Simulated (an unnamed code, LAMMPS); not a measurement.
# A vacancy of O at several sites of amorphous 50SiO2-50GeO2 (mol %) (96 atoms), part 2 of 3

At which site of amorphous 50SiO2-50GeO2 (mol %) (96 atoms) does a vacancy of O cost least, and what about the site decides it?

unnamed code; Kohn-Sham DFT, PBE, PAW (set soft_2), plane waves.

The cell: 16 Si, 16 Ge and 64 O. The quench rate of 50 K/ps is many orders above laboratory rates. The starting topology of bonds comes from the classical model. The Brillouin zone is sampled at Γ only, in a cell whose shortest periodic width is 11 Å.

So far. Step 2 (Single point at the start): The r.m.s. force at the start is 0.86 eV/Å. Step 3 (Relaxation): The relaxation converged after 11 steps, 6.66 eV below its start, with a largest force component of 0.038 eV/Å.

## Step 4: Single point at the relaxed geometry

One more single point at the end of the walk gives the fuller output and checks the residual forces.

The input, input.yaml:

```yaml
crystal:
  lattice:
    - [11.4145, 0.0, 0.0]
    - [0.0, 11.4145, 0.0]
    - [0.0, 0.0, 11.4145]
  atoms:
    - { symbol: Si, position: [0.27592, 0.66716, 0.35233] }
    - { symbol: Si, position: [0.67142, 0.15281, 0.86353] }
    - { symbol: Si, position: [0.1753, 0.67944, 0.91783] }
    - { symbol: Si, position: [0.947, 0.63248, 0.06989] }
    - { symbol: Si, position: [0.87093, 0.15805, 0.69392] }
    - { symbol: Si, position: [0.11849, 0.82565, 0.69894] }
    [... 84 atom lines left out ...]
    - { symbol: O, position: [0.39688, 0.2271, 0.60662] }
    - { symbol: O, position: [0.44298, 0.81493, 0.58685] }
    - { symbol: O, position: [0.90811, 0.74163, 0.15525] }
    - { symbol: O, position: [0.53127, 0.14915, 0.82466] }
    - { symbol: O, position: [0.24879, 0.32175, 0.35212] }
    - { symbol: O, position: [0.67955, 0.22329, 0.98806] }
kpoints:
  mp_grid: { grid: [1, 1, 1] }
hamiltonian:
  xc: pbe
scf:
  occupations: { method: fermi_dirac, width: 0.025 }
output:
  forces: true
  stress: true
  populations: true
  dos:
    method: { smearing: { sigma: 0.08 } }
    de: 0.1
    projected: { site_lists: { Ge: [Ge], O: [O], Si: [Si] } }
  eigenvalues: true
  write_density: true
  write_potential: true
  volumetric_format: npy
```

Launch:

```sh
> dft run input.yaml --threads 4 --pin off --max-ram 8192MiB --backend cpu --events-out ev --progress --plain --runs-dir out
```

Numbers of over 12 decimals in the logs are rounded to 6 here.

What it wrote:

```text
[...]
Crystal: 96 atoms, lattice volume = 1487.204 Å³
Basis set: ecut = 420 eV, 28991 PW (Γ), exchange–correlation on 160×160×160 points (8 copies of the dense FFT grid, shifted against one another)
Bands: 432, of which v1, the nominal top of the filled ones, is band 336 counted from 1 (335 counted from 0)
Symmetry: 1 space group operations
[...]
k-points: 1
[...]
SCF iter   1: F=—  HF=-115250.270419 eV  |F-HF|=—  |Δ(HF+E_count)|=         —  Δρ=2.35e-3  dr2=1.02e-1  ethr=1.77e-3  ⟨swp⟩=5.0  Hψ=1739  notcnv=0  defer=79
[...]
SCF iter   9: F=-115250.279887 eV  HF=-115250.279887 eV  |F-HF|=9.31e-10  |Δ(HF+E_count)|=   4.02e-8  Δρ=8.85e-7  dr2=9.32e-9  ethr=1.49e-11  ⟨swp⟩=17.0  Hψ=3344  notcnv=0
SCF 1 converged in 9 iterations: F = -115250.279887 eV  dr2 = 9.32e-9
[...]
WARN: The output density's exchange-correlation potential varies sharply where the density is thin. Do not read a vacuum level from v_tot or v_xc, or from such a field of the output density. On a cell that repeats whose density bears no net charge and no dipole along the vacuum's axis use v_es (v_loc + v_h of the components); [...]
SCF converged after 9 iterations
Free energy (F): -115250.279887 eV
[...]
Internal energy: -115250.279887 eV  (E = F + TS)
E sigma→0 (E₀):  -115250.279887 eV
Fermi energy:    3.315209 eV
[...]
--- Forces (eV/Å), atoms counted from 1 ---
  atom   1  Si     0.01250262    -0.01239161     0.01933952
  atom   2  Si    -0.01048045     0.00770205    -0.01162544
  atom   3  Si     0.00244048    -0.00537209     0.01227316
  atom   4  Si     0.00275404    -0.02212845     0.00418907
  atom   5  Si    -0.00556259     0.01895118    -0.00846455
  atom   6  Si    -0.01095124    -0.00439003    -0.00124683
  atom   7  Si     0.00441971     0.00797900    -0.01129441
  atom   8  Si     0.00208881     0.00785636     0.02996315
  atom   9  Si     0.00061106    -0.00445952    -0.00706369
  atom  10  Si    -0.01989583    -0.01839375    -0.01293103
  atom  11  Si     0.01605317    -0.00339488    -0.00172621
  atom  12  Si     0.00175615    -0.00374417    -0.00607272
  atom  13  Si     0.00274476    -0.00391577     0.01562657
  atom  14  Si     0.00171227     0.01549566     0.00367171
[...]
atom  95  O      0.00243586     0.00021069     0.00157610
  atom  96  O      0.00107871     0.00237245     0.01445081
  max |Σ_I F_I| component: 6.60e-5 eV/Å
--- Stress (GPa, compression-positive) ---
       -4.808868      -0.410927      -1.508971
       -0.410927      -2.133940      -0.327307
       -1.508971      -0.327306       1.620869
  P = ⅓ Tr σ = -1.7740 GPa (-17.740 kbar)
--- Band table (eV) ---
[...]
--- Löwdin populations: 96 sites ---
  site symbol       q [e]
     0     Si      2.2241
     1     Si      2.2528
     2     Si      2.2391
[...]
95      O      6.7559
  spilling = 0.008462 (of n_electrons = 672.000000)
```

The job ended after 17 s (4 threads of Intel Xeon at 2.60GHz (Ice Lake), shared host; peak memory 2.2 GiB; 62 s of CPU time).

The program notes that the exchange-correlation potential is rough where the density is thin.

Numbers from this run:

- free energy: -115250.2799 eV
- free energy per atom: -1200.5237 eV/atom
- SCF cycles: 9
- pressure: -1.774 GPa
- r.m.s. force component: 0.00918 eV/Å
- longest force: 0.05286 eV/Å
- Fermi energy: 3.315 eV
- gap (highest filled to lowest empty level): 2.991 eV
- spilling of the projection: 0.008462

Löwdin charges by element (they lack the spilled electrons, 0.059 e an atom on average):

```
element  coordination  atoms  mean charge (e)  spread   least    most
     Ge           all     16             1.62  0.0162    1.58    1.64
      O           all     64           -0.756  0.0219  -0.803  -0.712
     Si           all     16             1.77  0.0123    1.74    1.79
```

Charge against the make-up of the first shell:

```
Si neighbours of O  atoms  mean charge (e)
                 0     18           -0.732
                 1     28           -0.756
                 2     18           -0.782
```

Density of states as counts of states in windows of 1 eV (from the Fermi level), total and the larger projections:

```
from (eV)  to (eV)  total   O p  Ge p  O s  Ge s
      -18      -17    5.9   0.0   0.8  4.7   0.0
      -17      -11    0.0   0.0   0.0  0.0   0.0
      -11      -10   14.8   8.8   0.2  0.5   3.4
      -10       -9   12.7   7.8   0.3  0.7   1.9
       -9       -8   20.5  13.3   0.9  1.2   2.2
       -8       -7   14.3  10.0   0.8  0.5   0.7
       -7       -6   50.4  38.1   5.7  0.4   0.2
       -6       -5   18.8  14.3   2.6  0.4   0.1
       -5       -4   45.2  37.0   2.2  2.5   0.2
       -4       -3   72.1  65.5   1.6  1.7   0.2
       -3       -2  101.1  96.4   1.1  1.0   0.1
       -2       -1   34.2  33.4   0.1  0.2   0.0
       -1        1    0.0   0.0   0.0  0.0   0.0
        1        2    2.0   0.4   0.1  0.4   0.9
        2        3    5.6   1.4   0.5  0.8   2.4
        3        4   13.6   3.3   1.5  2.0   5.3
        4        5    6.9   1.7   1.0  0.9   2.3
```

The curve was stored every 0.10 eV, coarse against its broadening of 0.08 eV, so these counts are rough.

Between -26 and -18 eV lie 282 more states.

The levels nearest the highest filled one (over half full), pooled over k-points and spins:

```
level less the highest filled one (eV)  occupation
                                -0.265           2
                                -0.220           2
                                -0.215           2
                                -0.151           2
                                -0.113           2
                                     0           2
                                  2.99           0
                                  3.95           0
                                  4.11           0
                                  4.49           0
                                  4.54           0
                                  4.68           0
```

Electrostatic potential energy in the ac plane at fractional y = 0.059, with atoms of Si and Ge and O within 0.2 Å of it. With pseudopotentials it is smooth inside the atoms' cores, unlike the true potential.

Values in eV, 13 rows by 16 columns, each cell a mean:
```
  2 -30 -17   8   7   1 -19  -7   7   7   6   5   6   8   8   7
  0 -20 -18   2   3 -15 -36 -24   3   5   0 -20  -6   8   9   8
 -4 -31 -30  -7 -17  -5 -18  -8   6   7   4  -2   4   7   7   7
  5  -3  -3   6   7   8   6   7   9   9   7   6   6   1   3   7
  8   8   8   9   9   8   7   6  -1 -18   1   4  -4 -31  -2   7
  9   9   9   9   9   8   4  -5 -12 -23   0   5   6   2   8   9
  9   9   9   9   9  -8 -20 -10  -6   5   8   8   8   9   9   9
  4   8   9   9   9   1  -5   5   5   8   9   9   9   9   8   5
-25 -11 -15   8   9   9   9   9   9   9   8   8   9   8   1 -25
-29  -4  -1   8   8   5   1   4  -4   4   2   0   3   8  -1 -30
-11   6   8   8   6 -11 -34 -17  -5   2  -6 -16 -10   9   4 -26
-10   4   8   8   7  -6 -27 -11   6   6   4   5   7   9   6 -19
 -4 -12  -1   9   8   4 -31 -17   8   9   8   7   7   8   7   2
```
Columns run along a (11.4 Å; values clipped at the 3rd and 97th percentile), rows up along c (11.4 Å). Atoms in or near the plane, at fractional coordinates: Si at (0.99, 0.29), Ge at (0.11, 0.82), Ge at (0.41, 0.87), O at (0.42, 0.02), O at (0.11, 0.97), O at (0.97, 0.15), O at (0.58, 0.60).

Valence density in the ac plane at fractional y = 0.059, with atoms of Si and Ge and O within 0.2 Å of it. It is the smooth field of the valence electrons, not physical close to the nuclei.

Ten steps, logarithmic in the rise over the least value, from '0' (0 e/Å³) to '9' (22 e/Å³), each cell a mean:
```
13676410001245421000000000000000
12455310001234310000012221000000
01344211112489721100124542100000
12598423333489732111135553100000
12699534553234311110113331000001
12344223432110000000000110000001
11111001111000000000000001221101
00000000000000000222100123553100
00000000000000002465311124664200
00000000000000013566421113442100
00000000000111222444310001110000
00000000012443332221100000000000
00000000013665321100000000000000
00000000012454210000000000000000
01122100001121000000000000000111
12345420000000000000000000001111
02356420000000001110000000000110
12233210001111123421112221000111
32111000011221234532124553100234
53100000012211223321124553101356
63100000001111111110112322001367
42100000001233310000001100000244
22222100001356531000000000000011
13555310001367641000000000000000
```
Columns run along a (11.4 Å), rows up along c (11.4 Å). Atoms in or near the plane, at fractional coordinates: Si at (0.99, 0.29), Ge at (0.11, 0.82), Ge at (0.41, 0.87), O at (0.42, 0.02), O at (0.11, 0.97), O at (0.97, 0.15), O at (0.58, 0.60).

Filled and empty levels are parted by 2.99 eV (at Γ alone); a semilocal functional tends to put such gaps too low. In a disordered cell it changes from sample to sample, and tail or defect levels can set it. Mean Löwdin charges: Ge +1.62, O -0.76, Si +1.77 e (they miss 0.85 % of the electrons, so they add up to more than the cell's charge). The charge on O changes by -0.025 e for each Si neighbour that takes the place of another kind, on average. The largest share in the top eV of filled states is O p (98 % of the projected weight), and in the lowest eV of empty states Ge s (46 % of the projected weight).

## Step 5: Vacancy of O, site O89

The site has 2 bonded neighbours (Si2) at 1.64 Å on average, by cutoffs that count no bonds between two metal atoms or like ions. The change is made in the relaxed cell and the atoms are relaxed again.

The input, input.yaml:

```yaml
crystal:
  lattice:
    - [11.4145, 0.0, 0.0]
    - [0.0, 11.4145, 0.0]
    - [0.0, 0.0, 11.4145]
  atoms:
    [... atom lines 1 to 85 left out ...]
    - { symbol: O, position: [0.44602, 0.42852, 0.74699] }
    - { symbol: O, position: [0.99646, 0.15559, 0.76704] }
    - { symbol: O, position: [0.66027, 0.64332, 0.38887] }
    - { symbol: O, position: [0.13214, 0.29249, 0.13457] }
    - { symbol: O, position: [0.39688, 0.2271, 0.60662] }
    - { symbol: O, position: [0.44298, 0.81493, 0.58685] }
    - { symbol: O, position: [0.90811, 0.74163, 0.15525] }
    [... atom lines 93 to 95 left out ...]
kpoints:
  mp_grid: { grid: [1, 1, 1] }
hamiltonian:
  xc: pbe
scf:
  occupations: { method: fermi_dirac, width: 0.025 }
output:
  forces: true
  eigenvalues: true
relax:
  f_tol: 0.05
  max_steps: 90
```

What it wrote:

```text
[...]
Crystal: 95 atoms, lattice volume = 1487.204 Å³
Basis set: ecut = 420 eV, 28991 PW (Γ), exchange–correlation on 160×160×160 points (8 copies of the dense FFT grid, shifted against one another)
Bands: 428, of which v1, the nominal top of the filled ones, is band 333 counted from 1 (332 counted from 0)
Symmetry: 1 space group operations
[...]
k-points: 1
[...]
SCF iter   1: F=—  HF=-114679.433672 eV  |F-HF|=—  |Δ(HF+E_count)|=         —  Δρ=2.99e-3  dr2=3.23e-1  ethr=1.77e-3  ⟨swp⟩=5.0  Hψ=1808  notcnv=0  defer=78
[...]
SCF iter   5: F=—  HF=-114679.359868 eV  |F-HF|=—  |Δ(HF+E_count)|=   3.46e-4  Δρ=1.31e-4  dr2=1.97e-4  ethr=1.42e-7  ⟨swp⟩=2.0  Hψ=581  notcnv=0  defer=87
SCF iter   6: F=-114679.359851 eV  HF=-114679.359848 eV  |F-HF|=2.96e-6  |Δ(HF+E_count)|=   2.00e-5  Δρ=3.22e-5  dr2=1.02e-5  ethr=9.38e-9  ⟨swp⟩=11.0  Hψ=2319  notcnv=0
SCF 1 converged in 6 iterations: F = -114679.359851 eV  dr2 = 1.02e-5
[...]
relax step   1: F+E_penalty+E_count = -114679.35985095 eV  Δ(F+E_penalty+E_count) = +0.000e0 eV  max|allowed force component| = 1.787e0 eV/Å  Δτ_max = 0.0000 Å  (6 SCF iters, dr2 threshold 6.25e-5 eV, accepted)
[...]
relax step   2: F+E_penalty+E_count = -114679.87436430 eV  Δ(F+E_penalty+E_count) = -5.145e-1 eV  max|allowed force component| = 9.024e-1 eV/Å  Δτ_max = 0.1981 Å  (6 SCF iters, dr2 threshold 1.00e-4 eV, accepted)
[...]
relax step   3: F+E_penalty+E_count = -114679.99822030 eV  Δ(F+E_penalty+E_count) = -1.239e-1 eV  max|allowed force component| = 1.219e0 eV/Å  Δτ_max = 0.1943 Å  (6 SCF iters, dr2 threshold 5.09e-5 eV, accepted)
relax step   4: F+E_penalty+E_count = -114680.13859469 eV  Δ(F+E_penalty+E_count) = -1.404e-1 eV  max|allowed force component| = 5.878e-1 eV/Å  Δτ_max = 0.2000 Å  (6 SCF iters, dr2 threshold 1.00e-4 eV, accepted)
relax step   5: F+E_penalty+E_count = -114680.15465763 eV  Δ(F+E_penalty+E_count) = -1.606e-2 eV  max|allowed force component| = 2.838e-1 eV/Å  Δτ_max = 0.2000 Å  (7 SCF iters, dr2 threshold 8.03e-5 eV, accepted)
relax step   6: F+E_penalty+E_count = -114680.16114550 eV  Δ(F+E_penalty+E_count) = -6.488e-3 eV  max|allowed force component| = 1.494e-1 eV/Å  Δτ_max = 0.2000 Å  (7 SCF iters, dr2 threshold 1.87e-5 eV, accepted)
relax step   7: F+E_penalty+E_count = -114680.18278650 eV  Δ(F+E_penalty+E_count) = -2.164e-2 eV  max|allowed force component| = 1.117e-1 eV/Å  Δτ_max = 0.2000 Å  (7 SCF iters, dr2 threshold 5.21e-6 eV, accepted)
relax step   8: F+E_penalty+E_count = -114680.19116927 eV  Δ(F+E_penalty+E_count) = -8.383e-3 eV  max|allowed force component| = 2.079e-2 eV/Å  Δτ_max = 0.0394 Å  (6 SCF iters, dr2 threshold 3.46e-6 eV, accepted)
[...]
relax step   9: F+E_penalty+E_count = -114680.19116947 eV  Δ(F+E_penalty+E_count) = -2.012e-7 eV  max|allowed force component| = 2.074e-2 eV/Å  Δτ_max = 0.0000 Å  (3 SCF iters, accepted)
SCF converged after 3 iterations
Free energy (F): -114680.191169 eV
[...]
Internal energy: -114680.191169 eV  (E = F + TS)
E sigma→0 (E₀):  -114680.191169 eV
Fermi energy:    3.481482 eV
[...]
Σ components = -114680.191169   (vs F -114680.191169, Δ=0.00e0)
--- Forces (eV/Å), atoms counted from 1 ---
  atom   1  Si    -0.00257815     0.00109584    -0.00608333
  atom   2  Si    -0.00457169     0.00164439     0.01669463
  atom   3  Si    -0.00154286    -0.00447112    -0.00530369
  atom   4  Si     0.00181483    -0.02074465    -0.00350052
[...]
atom  95  O      0.00195824    -0.00218314     0.00316716
  max |Σ_I F_I| component: 1.51e-4 eV/Å
--- Band table (eV) ---
[...]
--- Relaxed structure (9 steps of the walk, 9 accepted, 0 SCFs on fresh bases) ---
  F+E_penalty+E_count = -114680.19116947 eV   max|allowed force component| = 2.074e-2 eV/Å
  atoms:
    - { symbol: Si, position: [0.277927, 0.680190, 0.333220] }
    - { symbol: Si, position: [0.672555, 0.153530, 0.864520] }
    - { symbol: Si, position: [0.171973, 0.673734, 0.933321] }
    - { symbol: Si, position: [0.939239, 0.627772, 0.074870] }
[...]
- { symbol: O, position: [0.675891, 0.227155, 0.987717] }
```

Run time: 1.7 min. Hardware: 4 threads; peak memory 2.1 GiB.

The relaxation converged after 9 steps, 0.831 eV below its start, with a largest force component of 0.021 eV/Å.

The surroundings of the place of the removed atom, after relaxation: 11 atoms, nearest first, with positions taken from that point. Atoms keep their numbers of the cell before the removal, where the removed atom was number 89.

```
atom      x      y      z  distance (Å)  bonds
Si15  -0.09   1.10  -0.73          1.32      4
 Si1   0.39  -0.26   1.32          1.40      4
 O37   0.19   0.19  -2.07          2.09      2
 O51  -0.74  -1.47   1.61          2.30      2
 O39   0.23   1.12   2.21          2.49      2
 O61   1.02   2.29  -0.55          2.56      2
 O49  -1.53   1.90  -1.00          2.64      2
 O54   1.91  -0.88   1.64          2.66      2
 Si3  -0.82  -0.34  -3.24          3.36      4
 O67  -2.37  -0.30  -2.69          3.60      2
 O50  -2.81  -2.18  -0.88          3.67      2
```

The column of bonds counts only the pairs O-Ge within 2.23 Å, O-Si within 2.08 Å, Si-Si within 2.51 Å; other neighbours, such as metal atoms beside each other in a compound, aren't counted, and periodic images can show an atom twice.

The largest move is 0.56 Å, by O37.

## Step 6: Vacancy of O, site O91

The site has 2 bonded neighbours (Ge2) at 1.78 Å on average. 

input.yaml, the sections that differ from step 5:

```yaml
crystal:
  lattice:
    - [11.4145, 0.0, 0.0]
    - [0.0, 11.4145, 0.0]
    - [0.0, 0.0, 11.4145]
  atoms:
    [... atom lines 1 to 87 left out ...]
    - { symbol: O, position: [0.66027, 0.64332, 0.38887] }
    - { symbol: O, position: [0.24415, 0.7031, 0.21722] }
    - { symbol: O, position: [0.13214, 0.29249, 0.13457] }
    - { symbol: O, position: [0.44298, 0.81493, 0.58685] }
    - { symbol: O, position: [0.90811, 0.74163, 0.15525] }
    - { symbol: O, position: [0.53127, 0.14915, 0.82466] }
    - { symbol: O, position: [0.24879, 0.32175, 0.35212] }
    [... atom lines 95 to 95 left out ...]
# kpoints, hamiltonian, scf, output, relax: as in step 5
```

What it wrote:

```text
[...]
Crystal: 95 atoms, lattice volume = 1487.204 Å³
Basis set: ecut = 420 eV, 28991 PW (Γ), exchange–correlation on 160×160×160 points (8 copies of the dense FFT grid, shifted against one another)
Bands: 428, of which v1, the nominal top of the filled ones, is band 333 counted from 1 (332 counted from 0)
Symmetry: 1 space group operations
[...]
k-points: 1
[...]
SCF iter   1: F=—  HF=-114681.798373 eV  |F-HF|=—  |Δ(HF+E_count)|=         —  Δρ=2.79e-3  dr2=1.98e-1  ethr=1.77e-3  ⟨swp⟩=5.0  Hψ=1645  notcnv=0  defer=76
[...]
SCF iter   5: F=—  HF=-114681.786761 eV  |F-HF|=—  |Δ(HF+E_count)|=   2.34e-4  Δρ=1.99e-4  dr2=9.17e-4  ethr=1.74e-7  ⟨swp⟩=2.0  Hψ=628  notcnv=0  defer=90
SCF iter   6: F=-114681.786687 eV  HF=-114681.786692 eV  |F-HF|=5.20e-6  |Δ(HF+E_count)|=   6.93e-5  Δρ=5.27e-5  dr2=3.65e-5  ethr=9.38e-9  ⟨swp⟩=12.0  Hψ=2342  notcnv=0
SCF 1 converged in 6 iterations: F = -114681.786687 eV  dr2 = 3.65e-5
[...]
relax step   1: F+E_penalty+E_count = -114681.78668670 eV  Δ(F+E_penalty+E_count) = +0.000e0 eV  max|allowed force component| = 1.077e0 eV/Å  Δτ_max = 0.0000 Å  (6 SCF iters, dr2 threshold 6.25e-5 eV, accepted)
[...]
relax step   2: F+E_penalty+E_count = -114681.88714244 eV  Δ(F+E_penalty+E_count) = -1.005e-1 eV  max|allowed force component| = 3.558e-1 eV/Å  Δτ_max = 0.1039 Å  (6 SCF iters, dr2 threshold 7.24e-5 eV, accepted)
[...]
relax step   3: F+E_penalty+E_count = -114681.91302812 eV  Δ(F+E_penalty+E_count) = -2.589e-2 eV  max|allowed force component| = 1.091e-1 eV/Å  Δτ_max = 0.0622 Å  (6 SCF iters, dr2 threshold 7.91e-6 eV, accepted)
relax step   4: F+E_penalty+E_count = -114681.90501089 eV  Δ(F+E_penalty+E_count) = +8.017e-3 eV  max|allowed force component| = 3.435e-1 eV/Å  Δτ_max = 0.0626 Å  (9 SCF iters, rejected (line search))
[...]
relax step   5: F+E_penalty+E_count = -114681.92003301 eV  Δ(F+E_penalty+E_count) = -7.005e-3 eV  max|allowed force component| = 4.657e-2 eV/Å  Δτ_max = 0.0298 Å  (8 SCF iters, accepted)
SCF converged after 8 iterations
Free energy (F): -114681.920033 eV
[...]
Internal energy: -114681.920033 eV  (E = F + TS)
E sigma→0 (E₀):  -114681.920033 eV
Fermi energy:    2.886136 eV
[...]
Σ components = -114681.920033   (vs F -114681.920033, Δ=0.00e0)
--- Forces (eV/Å), atoms counted from 1 ---
  atom   1  Si    -0.00985811    -0.01311293    -0.00180419
  atom   2  Si     0.04656586    -0.01630234     0.02343519
  atom   3  Si     0.00150205    -0.02033949    -0.01285031
  atom   4  Si     0.00371689    -0.00755911    -0.00352265
[...]
atom  95  O     -0.00942860    -0.00843144     0.00020548
  max |Σ_I F_I| component: 1.81e-4 eV/Å
--- Band table (eV) ---
[...]
--- Relaxed structure (5 steps of the walk, 4 accepted, 0 SCFs on fresh bases) ---
  F+E_penalty+E_count = -114681.92003301 eV   max|allowed force component| = 4.657e-2 eV/Å
  atoms:
    - { symbol: Si, position: [0.276087, 0.669303, 0.354440] }
    - { symbol: Si, position: [0.670848, 0.152823, 0.862384] }
    - { symbol: Si, position: [0.175224, 0.678598, 0.918645] }
    - { symbol: Si, position: [0.946578, 0.632320, 0.070064] }
[...]
- { symbol: O, position: [0.678291, 0.222524, 0.987399] }
```

Wall time 58 s (4 threads); peak memory 2.1 GiB; 3.6 min of CPU time.

The relaxation converged after 5 steps, 0.133 eV below its start, with a largest force component of 0.047 eV/Å.

(Continued in part 3 of 3.)

[Logs are printed without paths, hosts, clocks, repeated set-up lines and the standing remarks that a program may print on its own settings, such as how far it seeks lower states.]

[Hosts, paths, dates, database ids (printed as entryN), source tags and the programs' standing remarks are cut or masked in the printed files.]
